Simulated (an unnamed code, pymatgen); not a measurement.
## What does Be3N look like in a diffractometer?

```cif
data_sample
_cell_length_a 4.21305
_cell_length_b 4.21305
_cell_length_c 11.83151
_cell_angle_alpha 90.0000
_cell_angle_beta 90.0000
_cell_angle_gamma 120.0000
_space_group_name_H-M_alt 'R-3c'
_space_group_IT_number 167
loop_
_space_group_symop_operation_xyz
  'x,y,z'
  '-x,-y,-z'
  '-y,x-y,z'
  'y,-x+y,-z'
  '-x+y,-x,z'
  'x-y,x,-z'
  'y,x,-z+1/2'
  '-y,-x,z+1/2'
  'x-y,-y,-z+1/2'
  '-x+y,y,z+1/2'
  '-x,-x+y,-z+1/2'
  'x,x-y,z+1/2'
  'x+666667/1000000,y+333333/1000000,z+333333/1000000'
  '-x+666667/1000000,-y+333333/1000000,-z+333333/1000000'
  '-y+666667/1000000,x-y+333333/1000000,z+333333/1000000'
  'y+666667/1000000,-x+y+333333/1000000,-z+333333/1000000'
  '-x+y+666667/1000000,-x+333333/1000000,z+333333/1000000'
  'x-y+666667/1000000,x+333333/1000000,-z+333333/1000000'
  'y+666667/1000000,x+333333/1000000,-z+833333/1000000'
  '-y+666667/1000000,-x+333333/1000000,z+833333/1000000'
  'x-y+666667/1000000,-y+333333/1000000,-z+833333/1000000'
  '-x+y+666667/1000000,y+333333/1000000,z+833333/1000000'
  '-x+666667/1000000,-x+y+333333/1000000,-z+833333/1000000'
  'x+666667/1000000,x-y+333333/1000000,z+833333/1000000'
  'x+333333/1000000,y+666667/1000000,z+666667/1000000'
  '-x+333333/1000000,-y+666667/1000000,-z+666667/1000000'
  '-y+333333/1000000,x-y+666667/1000000,z+666667/1000000'
  'y+333333/1000000,-x+y+666667/1000000,-z+666667/1000000'
  '-x+y+333333/1000000,-x+666667/1000000,z+666667/1000000'
  'x-y+333333/1000000,x+666667/1000000,-z+666667/1000000'
  'y+333333/1000000,x+666667/1000000,-z+166667/1000000'
  '-y+333333/1000000,-x+666667/1000000,z+166667/1000000'
  'x-y+333333/1000000,-y+666667/1000000,-z+166667/1000000'
  '-x+y+333333/1000000,y+666667/1000000,z+166667/1000000'
  '-x+333333/1000000,-x+y+666667/1000000,-z+166667/1000000'
  'x+333333/1000000,x-y+666667/1000000,z+166667/1000000'
loop_
_atom_site_label
_atom_site_type_symbol
_atom_site_fract_x
_atom_site_fract_y
_atom_site_fract_z
_atom_site_occupancy
  N1 N 0.666667 0.333333 0.333333 1
  Be1 Be 0.32569 0.32569 0.250000 1
```

A made-up structure: cell and coordinates come from a PBEsol relaxation of a made-up starting structure.

Predict the lines for Cu Kα (mean) X-rays, λ = 1.54184 Å, 0° to 70° (all lines), with no thermal factor.

```
2θ (°)   d (Å)      I  hkl
28.748  3.1055  100.0  012
39.208  2.2977   40.5  104
42.934  2.1065    2.4  110
46.027  1.9719    1.3  006
49.026  1.8581   51.1  113
52.491  1.7433   14.0  202
59.537  1.5527    5.9  024
64.757  1.4396   35.1  116
68.452  1.3706    4.4  018
68.501  1.3698    0.1  211
```

The strongest lines are 012 at 28.75°, 113 at 49.03° and 104 at 39.21°. These are simulated lines (pymatgen; kinematic powder X-ray diffraction, neutral independent atoms without anomalous dispersion, Lorentz-polarisation factor of an unpolarised beam without monochromator). In this Laue class inequivalent planes fall at the same angle; a line is named by one strong member, which may differ between radiations.

Intensity goes as |F|² × multiplicity × Lorentz-polarisation factor, with F = Σ f exp(−B s²) × Σ exp 2πi(hx + ky + lz) over the elements, s = sin θ/λ (f in electrons):

| hkl | s (Å⁻¹) | N: f·T × phase sum | Be: f·T × phase sum | abs F | m | LP | I |
| --- | --- | --- | --- | --- | --- | --- | --- |
| 012 | 0.161 | 5.20 × (6.00) | 2.36 × (-0.51) | 30.0 | 6 | 29.6 | 100.0 |
| 110 | 0.237 | 4.00 × (6.00) | 1.87 × (-8.98) | 7.2 | 6 | 12.3 | 2.4 |
| 113 | 0.269 | 3.58 × (0.00) | 1.76 × (-15.55) | 27.3 | 12 | 9.1 | 51.1 |

For 012, |F| is 41 % of what all atoms in phase would give; for 110 it is 13 %.

Run times and hardware (Be3N), all on 4 threads of AMD EPYC 7B13 (Zen 3), shared host:

| program | run | level | atoms | k-mesh | cutoff | wall time |
| --- | --- | --- | --- | --- | --- | --- |
| pymatgen | X-ray powder pattern | – | – | – | – | 1.8 s |
| unnamed code | cell relaxation | PBEsol | 8 | 7×7×7 | 420 eV | 6.3 s |

[Logs are printed without paths, hosts, clocks, repeated set-up lines and the standing remarks that a program may print on its own settings, such as how far it seeks lower states.]

[A formula made up here can match a known compound.]
